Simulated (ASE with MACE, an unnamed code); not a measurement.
# Site preference of Mn in place of Cu in Σ13 (320)[001] symmetric tilt boundary in Cu with 13 % Al, 8 of 10 solute atoms at the boundaries (76 atoms), part 2 of 3

At which site of Σ13 (320)[001] symmetric tilt boundary in Cu with 13 % Al, 8 of 10 solute atoms at the boundaries (76 atoms) does Mn in place of Cu cost least, and what about the site decides it?

unnamed code; Kohn-Sham DFT, PBE, PAW (set soft_2), plane waves.

So far. Step 2 (Single point at the start): The r.m.s. force at the start is 0.051 eV/Å. Step 3 (Relaxation): The relaxation converged after 3 steps, 0.0711 eV below its start, with a largest force component of 0.043 eV/Å.

## (4) Single point at the relaxed geometry

The electronic structure is read at the final geometry, in a run of its own.

Contents of input.yaml:

```yaml
crystal:
  lattice:
    - [7.36996, 0.0, 0.0]
    - [1.84249, 6.64319, 0.0]
    - [0.0, 0.0, 19.8096]
  atoms:
    - { symbol: Al, position: [0.17756, 0.27359, 0.00209] }
    - { symbol: Cu, position: [0.29227, 0.85164, 0.00066] }
    - { symbol: Al, position: [0.39456, 0.49947, 0.05822] }
    - { symbol: Cu, position: [0.48419, 0.08281, 0.06591] }
    - { symbol: Cu, position: [0.06727, 0.69673, 0.09418] }
    - { symbol: Cu, position: [0.1801, 0.31635, 0.12522] }
    [... 64 atom lines left out ...]
    - { symbol: Cu, position: [0.94508, 0.22429, 0.67704] }
    - { symbol: Cu, position: [0.5373, 0.84031, 0.64037] }
    - { symbol: Al, position: [0.62866, 0.44147, 0.62621] }
    - { symbol: Cu, position: [0.73595, 0.05413, 0.59111] }
    - { symbol: Cu, position: [0.8295, 0.68042, 0.56622] }
    - { symbol: Cu, position: [0.92168, 0.28949, 0.55627] }
kpoints:
  mp_grid: { grid: [2, 2, 1] }
hamiltonian:
  xc: pbe
scf:
  occupations: { method: fermi_dirac, width: 0.1 }
output:
  forces: true
  stress: true
  populations: true
  dos:
    method: { smearing: { sigma: 0.08 } }
    de: 0.1
    projected:
      site_lists:
        Al: [Al]
        Cu: [Cu]
        lower_grain: [0, 1, 2, 3, 4, 5, 6, 7, 8, 9, 10, 11, 12, 13, 14, 15, 16, 17, 18, 19, 20, 38, 39, 40, 41, 42, 43, 44, 45, 46, 47, 48, 49, 50, 51, 52, 53, 54, 55, 56, 57, 58]
        upper_grain: [21, 22, 23, 24, 25, 26, 27, 28, 29, 30, 31, 32, 33, 34, 35, 36, 37, 59, 60, 61, 62, 63, 64, 65, 66, 67, 68, 69, 70, 71, 72, 73, 74, 75]
  eigenvalues: true
  write_density: true
  write_potential: true
  volumetric_format: npy
```

Run with:

```bash
> dft run input.yaml --threads 6 --pin off --max-ram 102400MiB --backend cuda --events-out ev --progress --plain --runs-dir out
```

Numbers of over 12 decimals in the logs are rounded to 6 here.

The log of the run:

```text
[...]
GPU FFT provider: cuFFT
GPU libraries: cuBLAS 13.8.2, cuFFT 12.4.0, cuSOLVER 12.3.4
Crystal: 76 atoms, lattice volume = 969.879 Å³
Basis set: ecut = 420 eV, 18961 PW (Γ), exchange–correlation on 100×96×270 points (8 copies of the dense FFT grid, shifted against one another)
Bands: 771, of which v1, the nominal top of the filled ones, is band 642 counted from 1 (641 counted from 0)
Symmetry: 1 space group operations
[...]
k-points: 4
[...]
GPU buffer pool allocated for 324000 grid points (all kernels)
[...]
SCF iter   1: F=—  HF=-442638.235747 eV  |F-HF|=—  |Δ(HF+E_count)|=         —  Δρ=3.96e-3  dr2=1.02e0  ethr=1.77e-3  ⟨swp⟩=5.0  Hψ=10751  notcnv=0  defer=281
[...]
SCF iter  11: F=-442638.212703 eV  HF=-442638.212703 eV  |F-HF|=8.47e-8  |Δ(HF+E_count)|=   1.36e-7  Δρ=1.82e-6  dr2=8.98e-8  ethr=7.79e-12  ⟨swp⟩=10.5  Hψ=22434  notcnv=0
SCF 1 converged in 11 iterations: F = -442638.212703 eV  dr2 = 8.98e-8
[...]
SCF converged after 11 iterations
Free energy (F): -442638.212703 eV
[...]
Internal energy: -442637.498588 eV  (E = F + TS)
E sigma→0 (E₀):  -442637.855646 eV
Entropy (-TS):   -0.714115 eV (-9.396 meV/atom)
Fermi energy:    14.759218 eV
[...]
--- Forces (eV/Å), atoms counted from 1 ---
  atom   1  Al     0.01827265    -0.01494326     0.00466991
  atom   2  Cu    -0.00793473     0.01202637    -0.02528969
  atom   3  Al     0.00487322    -0.00349449    -0.00388517
  atom   4  Cu    -0.00391702     0.00374398     0.00235120
  atom   5  Cu     0.00512129    -0.00858064    -0.01978783
  atom   6  Cu    -0.00561861    -0.01557831     0.00759165
  atom   7  Cu     0.00302636     0.00973897     0.01511691
  atom   8  Cu    -0.00634255    -0.00754511     0.01338528
  atom   9  Cu     0.01225756     0.01049290    -0.01558890
  atom  10  Cu     0.01293603    -0.00247368    -0.00080376
  atom  11  Al     0.00490582     0.00942221    -0.00638739
  atom  12  Cu    -0.00154226     0.00010594    -0.00119265
  atom  13  Cu     0.00496268     0.00469154     0.01417301
  atom  14  Cu     0.01001834    -0.00819994    -0.02269965
[...]
atom  75  Cu    -0.01235685    -0.00882558    -0.00197251
  atom  76  Cu    -0.00277411    -0.00160428    -0.00252260
  max |Σ_I F_I| component: 3.27e-5 eV/Å
--- Stress (GPa, compression-positive) ---
       -1.662495       0.232866       0.025994
        0.232866      -4.227935       0.165727
        0.025994       0.165727       0.928306
  P = ⅓ Tr σ = -1.6540 GPa (-16.540 kbar)
--- Band table (eV) ---
[...]
--- Löwdin populations: 76 sites ---
  site symbol       q [e]
     0     Al      3.6061
     1     Cu     18.5444
     2     Al      3.9315
[...]
75     Cu     18.6463
  spilling = 0.007633 (of n_electrons = 1284.000000)
```

Run time: 6.2 s. Hardware: 1 × NVIDIA H100 80GB HBM3 with 6 threads of AMD EPYC 7R13 (Zen 3), shared host; peak memory 2.1 GiB; 13 s of CPU time.

That memory is the host's; the program planned 18.7 GiB on the GPU.

Numbers from this run:

* free energy: -442638.2127 eV
* free energy per atom: -5824.1870 eV/atom
* SCF cycles: 11
* pressure: -1.654 GPa
* r.m.s. force component: 0.0099 eV/Å
* longest force: 0.04374 eV/Å
* Fermi energy: 14.76 eV
* levels partly filled by over 2 per cent: 33
* spilling of the projection: 0.007633

By region:

| region | atoms | mean length of the force (eV/Å) |
| --- | --- | --- |
| lower grain | 42 | 0.017 |
| upper grain | 34 | 0.014 |

States in the cell by windows of 1 eV, zero at the Fermi level; the larger projections on atomic orbitals stand beside the total:

```
from (eV)  to (eV)  total   Cu d  lower grain  upper grain  Cu s  Al p
      -10       -9    4.0    0.1          1.6          2.3   2.4   0.3
       -9       -8    7.3    0.2          4.2          3.0   4.7   0.9
       -8       -7   10.1    0.8          5.2          4.8   5.5   1.7
       -7       -6   15.5    2.4          8.6          6.9   8.2   3.1
       -6       -5   27.5   11.2         14.9         12.3  10.8   3.8
       -5       -4  107.4   91.8         57.8         48.8  10.2   3.9
       -4       -3  212.8  202.0        113.5         96.9   4.2   3.6
       -3       -2  254.2  246.1        142.1        110.4   3.6   2.2
       -2       -1   90.2   80.0         55.7         33.1   5.0   2.9
       -1        0   27.5   11.0         13.3         11.2   7.5   4.6
        0        1   23.6    4.9          9.6          8.0   7.3   4.5
        1        2   18.8    2.5          6.9          5.8   5.5   3.7
        2        3   19.7    1.8          6.5          5.9   6.9   2.6
        3        4   20.0    1.4          6.6          5.4   7.4   2.2
        4        5   23.0    1.0          6.2          5.5   6.7   2.9
```

The curve was stored every 0.10 eV, coarse against its broadening of 0.08 eV, so these counts are rough.

The stored curve holds about 757 of the 1284 electrons; the rest, give or take the few that broadening carries across the Fermi level, lie in deeper levels below its range.

The levels nearest the highest filled one (over half full), pooled over k-points and spins:

```csv
level less the highest filled one (eV),occupation
-0.155,1.71
-0.0839,1.49
-0.0697,1.43
-0.0315,1.26
-0.0206,1.21
0,1.11
0.0471,0.879
0.0608,0.812
0.0878,0.686
0.0936,0.66
0.121,0.543
0.139,0.477
```

Planar average of the electrostatic potential energy along the normal, with the Fermi level as zero, after a running mean with a triangular window 4 Å wide at its base:

```
height (Å)  potential energy (eV)
       0.0                  -6.51
       0.6                  -6.54
       1.2                  -7.04
       1.6                  -7.52
       2.2                  -8.00
       2.8                  -8.27
       3.4                  -8.29
       4.0                  -8.23
       4.5                  -8.18
       5.0                  -8.17
       5.6                  -8.24
       6.2                  -8.25
       6.7                  -8.31
       7.3                  -8.38
       7.9                  -8.27
       8.4                  -8.10
       9.0                  -7.47
       9.5                  -6.95
      10.1                  -6.87
      10.7                  -7.14
      11.3                  -7.63
      11.7                  -7.73
      12.3                  -7.66
      12.9                  -7.66
      13.5                  -7.74
      14.1                  -8.01
      14.7                  -8.25
      15.1                  -8.31
      15.7                  -8.30
      16.3                  -8.16
      16.9                  -8.04
      17.5                  -7.90
      18.0                  -7.73
      18.5                  -7.48
      19.1                  -6.93
      19.7                  -6.55
```

Valence density in the ca plane at fractional y = 0.289, with atoms of Al and Cu within 0.2 Å of it. It is the smooth field of the valence electrons, not physical close to the nuclei.

Values in e/Å³, 11 rows by 16 columns, each cell a mean:
```
 0  0  0  0  0  0  7  1 17  7  5 23  0  7  1  0
 0  0  0  0  0  0  2  0  4  2  2  7  0  2  0  0
 3  0  4  1  0  1  0  0  0  0  0  0  0  0  0  1
15  1 23  2  1  2  0  0  0  0  0  0  0  0  1  1
 1  0  3  1  0  0  0  0  0  0  0  0  0  0  0  0
 0  0  0  0  0  0  3  0  7  3  3 11  0  2  0  0
 0  0  0  0  0  0  6  1 15  6  5 18  0  4  1  0
 0  0  1  0  0  0  1  0  1  0  0  1  0  0  0  0
 0  1 18  1  0  0  0  0  0  0  0  0  0  0  1  1
 0  0  8  1  0  0  0  0  0  0  0  0  0  0  1  1
 0  0  0  0  0  0  1  0  1  1  0  1  0  1  0  0
```
Columns run along c (16.0 Å, from fractional 0.00 to 0.81 of the cell), rows up along a (7.4 Å). Atoms in or near the plane, at fractional coordinates: Al at (0.00, 0.18), Cu at (0.13, 0.18), Cu at (0.44, 0.42), Cu at (0.55, 0.43), Cu at (0.13, 0.67), Cu at (0.44, 0.92), Cu at (0.56, 0.92).

Electrostatic potential energy in the ca plane at fractional y = 0.289, with atoms of Al and Cu within 0.2 Å of it. With pseudopotentials it is smooth inside the atoms' cores, unlike the true potential.

Ten even steps from '0' (-38 eV) to '9' (17 eV), each cell a mean:
```
99999999998899984115884001697200389720279999
99999999998899984014884000586100289620269998
99999999999999996347996213798311489853589999
88999988999999999889999778999766899988899999
35899743589987789999999999999999999999998789
01698400169974479999999999999999988899985458
01698300069963369999999999999999988899985358
14899611379986689999999999999999998899997679
78999876799999999999999889999888999999999899
99999999999999997557997435898523699876799999
99999999998899984115884001696100389742379998
99999999998899984014883000586100389731279998
99999999999999996336996213798412599854589999
88999988899999998889999768999877899988899999
66899622589987789999999999999999999999998789
86688300179876678999999999999999988899985468
87688300179876678999999999999999988899985358
76799632589987779999999999999999999999987679
77899987899988889899999889999988999998999999
99999999999999997557997435899634799865689999
```
Columns run along c (16.0 Å, from fractional 0.00 to 0.81 of the cell; values clipped at the 3rd and 97th percentile), rows up along a (7.4 Å). Atoms in or near the plane, at fractional coordinates: Al at (0.00, 0.18), Cu at (0.13, 0.18), Cu at (0.44, 0.42), Cu at (0.55, 0.43), Cu at (0.13, 0.67), Cu at (0.44, 0.92), Cu at (0.56, 0.92).

33 levels are partly filled, by over 2 % (on the run's k-points), as in a metal.

## (5) Mn on a site of Cu, site Cu19

The site has 10 bonded neighbours (AlCu9) at 2.51 Å on average, in the lower grain. The change is made in the relaxed cell and the atoms are relaxed again, with spin allowed.

Contents of input.yaml:

```yaml
crystal:
  lattice:
    - [7.36996, 0.0, 0.0]
    - [1.84249, 6.64319, 0.0]
    - [0.0, 0.0, 19.8096]
  atoms:
    [... atom lines 1 to 15 left out ...]
    - { symbol: Cu, position: [0.13265, 0.46649, 0.37264], spin: 0.6 }
    - { symbol: Cu, position: [0.22996, 0.07407, 0.41049], spin: 0.6 }
    - { symbol: Cu, position: [0.31972, 0.69885, 0.43317], spin: 0.6 }
    - { symbol: Mn, position: [0.41988, 0.31075, 0.43776], spin: 3.5 }
    - { symbol: Cu, position: [0.01845, 0.92279, 0.49875] }
    - { symbol: Cu, position: [0.12211, 0.50528, 0.49813], spin: 0.6 }
    - { symbol: Cu, position: [0.38565, 0.45342, 0.93979] }
    [... atom lines 23 to 76 left out ...]
magnetization:
  spin_polarized: true
kpoints:
  mp_grid: { grid: [2, 2, 1] }
hamiltonian:
  xc: pbe
scf:
  occupations: { method: fermi_dirac, width: 0.1 }
  lower_state_search: "off"
output:
  forces: true
  eigenvalues: true
relax:
  f_tol: 0.05
  max_steps: 90
```

The log of the run:

```text
[...]
concurrent solve slots: 4 of 6 are kept, ahead of what memory takes: no pass of the eigensolver takes more rounds on 4
[...]
GPU FFT provider: cuFFT
GPU libraries: cuBLAS 13.8.2, cuFFT 12.4.0, cuSOLVER 12.3.4
Crystal: 76 atoms, lattice volume = 969.879 Å³
Basis set: ecut = 420 eV, 18961 PW (Γ), exchange–correlation on 100×96×270 points (8 copies of the dense FFT grid, shifted against one another)
Bands: 774, of which v1, the nominal top of the filled ones, is band 640 counted from 1 (639 counted from 0)
Symmetry: 1 space group operations
[...]
k-points: 4
[...]
Starting moments: Σ|m| = 9.5 μB on 11 of 76 sites
[...]
GPU buffer pool allocated for 324000 grid points (all kernels)
[...]
SCF iter   1: F=—  HF=-439993.273001 eV  |F-HF|=—  |Δ(HF+E_count)|=         —  Δρ=1.55e-1 (↑1.49e-1 ↓1.55e-1)  dr2=6.81e2  dr2_m=1.25e1  M=1.817 μB ∫|m|=2.552 μB  β_m=0.30  ethr=3.10e-3  ⟨swp⟩=4.8  Hψ=19127  notcnv=0  defer=66
[...]
spin=Collinear: Kerker preconditioning applied to the charge; magnetization (m = ρ↑ − ρ↓) channel mixes plain (no charge-response kernel on spin).
SCF iter   2: F=—  HF=-439937.169638 eV  |F-HF|=—  |Δ(HF+E_count)|=    5.61e1  Δρ=9.01e-2 (↑9.01e-2 ↓4.12e-2)  dr2=2.34e2  dr2_m=9.56e0  M=1.045 μB ∫|m|=1.391 μB  β_m=0.30  ethr=3.10e-3  ⟨swp⟩=4.6  Hψ=13012  notcnv=0  defer=731
SCF iter   3: F=—  HF=-439924.039101 eV  |F-HF|=—  |Δ(HF+E_count)|=    1.31e1  Δρ=6.40e-2 (↑4.23e-2 ↓6.40e-2)  dr2=1.67e2  dr2_m=3.83e0  M=0.613 μB ∫|m|=1.388 μB  β_m=0.30  ethr=3.10e-3  ⟨swp⟩=2.8  Hψ=12064  notcnv=0  defer=776
[...]
SCF iter  13: F=—  HF=-439911.067836 eV  |F-HF|=—  |Δ(HF+E_count)|=   1.71e-2  Δρ=5.31e-3 (↑3.50e-3 ↓5.31e-3)  dr2=9.38e-2  dr2_m=1.72e-1  M=3.584 μB ∫|m|=4.377 μB  β_m=0.30  ethr=2.14e-5  ⟨swp⟩=1.2  Hψ=5878  notcnv=0  defer=775
[...]
spin-set hold released at iteration 13 (site moments contracting): the magnetisation degrees of freedom join the quasi-Newton model from the next iteration; the mixer history was flushed
SCF iter  14: F=—  HF=-439911.096105 eV  |F-HF|=—  |Δ(HF+E_count)|=   2.83e-2  Δρ=3.99e-3 (↑3.99e-3 ↓2.95e-3)  dr2=9.60e-3  dr2_m=1.06e-1  M=3.567 μB ∫|m|=4.392 μB  β_m=0.64  ethr=7.33e-6  ⟨swp⟩=2.0  Hψ=9321  notcnv=0  defer=775
SCF iter  15: F=—  HF=-439911.113852 eV  |F-HF|=—  |Δ(HF+E_count)|=   1.77e-2  Δρ=4.61e-3 (↑5.35e-4 ↓4.61e-3)  dr2=4.09e-1  dr2_m=5.15e-2  M=3.728 μB ∫|m|=4.542 μB  β_m=0.38  ethr=7.50e-7  ⟨swp⟩=2.9  Hψ=10503  notcnv=0  defer=775  recentre
[...]
SCF iter  19: F=—  HF=-439911.107514 eV  |F-HF|=—  |Δ(HF+E_count)|=   2.19e-5  Δρ=8.95e-5 (↑8.95e-5 ↓8.04e-5)  dr2=2.85e-4  dr2_m=1.50e-5  M=3.716 μB ∫|m|=4.599 μB  β_m=0.48  ethr=5.13e-8  ⟨swp⟩=2.0  Hψ=9233  notcnv=0  defer=775
SCF iter  20: F=-439911.107441 eV  HF=-439911.107486 eV  |F-HF|=4.50e-5  |Δ(HF+E_count)|=   2.85e-5  Δρ=5.17e-5 (↑4.65e-5 ↓5.17e-5)  dr2=5.24e-5  dr2_m=1.08e-5  M=3.714 μB ∫|m|=4.599 μB  ethr=4.88e-9  ⟨swp⟩=8.0  Hψ=29213  notcnv=0
SCF 1 converged in 20 iterations: F = -439911.107441 eV  dr2 = 5.24e-5
[...]
relax step   1: F+E_penalty+E_count = -439911.10744092 eV  Δ(F+E_penalty+E_count) = +0.000e0 eV  max|allowed force component| = 3.233e-1 eV/Å  Δτ_max = 0.0000 Å  (20 SCF iters, dr2 threshold 6.25e-5 eV, accepted)
[...]
relax step   2: F+E_penalty+E_count = -439911.14544784 eV  Δ(F+E_penalty+E_count) = -3.801e-2 eV  max|allowed force component| = 2.039e-1 eV/Å  Δτ_max = 0.0243 Å  (9 SCF iters, dr2 threshold 6.53e-6 eV, accepted)
[...]
relax step   3: F+E_penalty+E_count = -439911.18538494 eV  Δ(F+E_penalty+E_count) = -3.994e-2 eV  max|allowed force component| = 4.932e-2 eV/Å  Δτ_max = 0.0721 Å  (12 SCF iters, dr2 threshold 2.60e-6 eV, accepted)
[...]
relax step   4: F+E_penalty+E_count = -439911.18538721 eV  Δ(F+E_penalty+E_count) = -2.263e-6 eV  max|allowed force component| = 4.927e-2 eV/Å  Δτ_max = 0.0000 Å  (3 SCF iters, accepted)
SCF converged after 3 iterations
Magnetization: 3.8073 μB (641.9037 up, 638.0963 down)
Absolute magnetization: 4.7624 μB (∫|ρ↑−ρ↓|, with the PAW one-centre terms)
[...]
Per-site moments (μB) at R_I (Å): [(0.00114744, 1.012405), (6.018109392994153e-5, 1.078217), (0.000674316, 0.976598), (0.00159979, 1.044582), (0.000298155, 1.026188), [...]
Free energy (F): -439911.185387 eV
[...]
Internal energy: -439910.410609 eV  (E = F + TS)
E sigma→0 (E₀):  -439910.797998 eV
Entropy (-TS):   -0.774779 eV (-10.194 meV/atom)
Fermi energy:    14.792013 eV
[...]
Σ components = -439911.185387   (vs F -439911.185387, Δ=0.00e0)
--- Forces (eV/Å), atoms counted from 1 ---
  atom   1  Al    -0.00032894     0.00189047    -0.00296176
  atom   2  Cu    -0.00015013    -0.00390675     0.00295779
  atom   3  Al     0.00052509    -0.00453037     0.00641572
  atom   4  Cu     0.00025982     0.00195649    -0.00027663
[...]
atom  76  Cu     0.00034687     0.00714254     0.01314197
  max |Σ_I F_I| component: 2.42e-5 eV/Å
--- Band table (eV; the first three rows and the last of 8) ---
[...]
--- Relaxed structure (4 steps of the walk, 4 accepted, 0 SCFs on fresh bases) ---
  F+E_penalty+E_count = -439911.18538721 eV   max|allowed force component| = 4.927e-2 eV/Å
  atoms:
    - { symbol: Al, position: [0.177899, 0.271963, 0.00209241] }
    - { symbol: Cu, position: [0.290947, 0.851585, 5.694585074720501e-5] }
    - { symbol: Al, position: [0.394469, 0.498655, 0.058109] }
    - { symbol: Cu, position: [0.483899, 0.082141, 0.065506] }
[...]
- { symbol: Cu, position: [0.922010, 0.291266, 0.556596] }
```

Elapsed: 19 s, on 1 × NVIDIA H100 80GB HBM3 with 6 threads; peak memory 1.8 GiB; 48 s of CPU time.

That memory is the host's; the program planned 20.2 GiB on the GPU.

The relaxation converged after 4 steps, 0.0779 eV below its start, with a largest force component of 0.049 eV/Å.

A closer look about the Mn atom, after relaxation: 11 atoms, nearest first, numbered in the order of the input, with positions taken from that point.

| atom | x | y | z | distance (Å) | bonds | moment (μB) |
| --- | --- | --- | --- | --- | --- | --- |
| Mn19 | 0.00 | 0.00 | 0.00 | 0.00 | 10 | 3.33 |
| Cu38 | 0.08 | -0.08 | 2.35 | 2.35 | 10 | 0.06 |
| Cu14 | 0.04 | -0.52 | -2.37 | 2.43 | 12 | 0.05 |
| Cu17 | -1.87 | -1.54 | -0.64 | 2.50 | 11 | 0.04 |
| Cu16 | -1.82 | 1.11 | -1.32 | 2.51 | 12 | 0.03 |
| Cu55 | 1.92 | -1.51 | -0.61 | 2.52 | 11 | 0.04 |
| Cu54 | 1.88 | 1.08 | -1.34 | 2.55 | 12 | 0.03 |
| Cu21 | -1.83 | 1.39 | 1.18 | 2.58 | 11 | 0.02 |
| Cu18 | 0.00 | 2.65 | -0.12 | 2.65 | 12 | 0.01 |
| Al59 | 1.91 | 1.47 | 1.10 | 2.65 | 11 | -0.02 |
| Cu58 | 0.02 | -2.47 | 1.15 | 2.72 | 13 | 0.01 |

The column of bonds counts only the pairs Cu-Cu within 3.12 Å, Cu-Al within 3.12 Å, Cu-Mn within 3.12 Å, Al-Al within 3.12 Å, Al-Mn within 3.12 Å; other neighbours, such as metal atoms beside each other in a compound, aren't counted, and periodic images can show an atom twice.

The largest move is 0.09 Å, by Cu17.

(Continued in part 3 of 3.)

[Logs are printed without paths, hosts, clocks, repeated set-up lines and the standing remarks that a program may print on its own settings, such as how far it seeks lower states.]

[Hosts, paths, dates, database ids (printed as entryN), source tags and the programs' standing remarks are cut or masked in the printed files.]
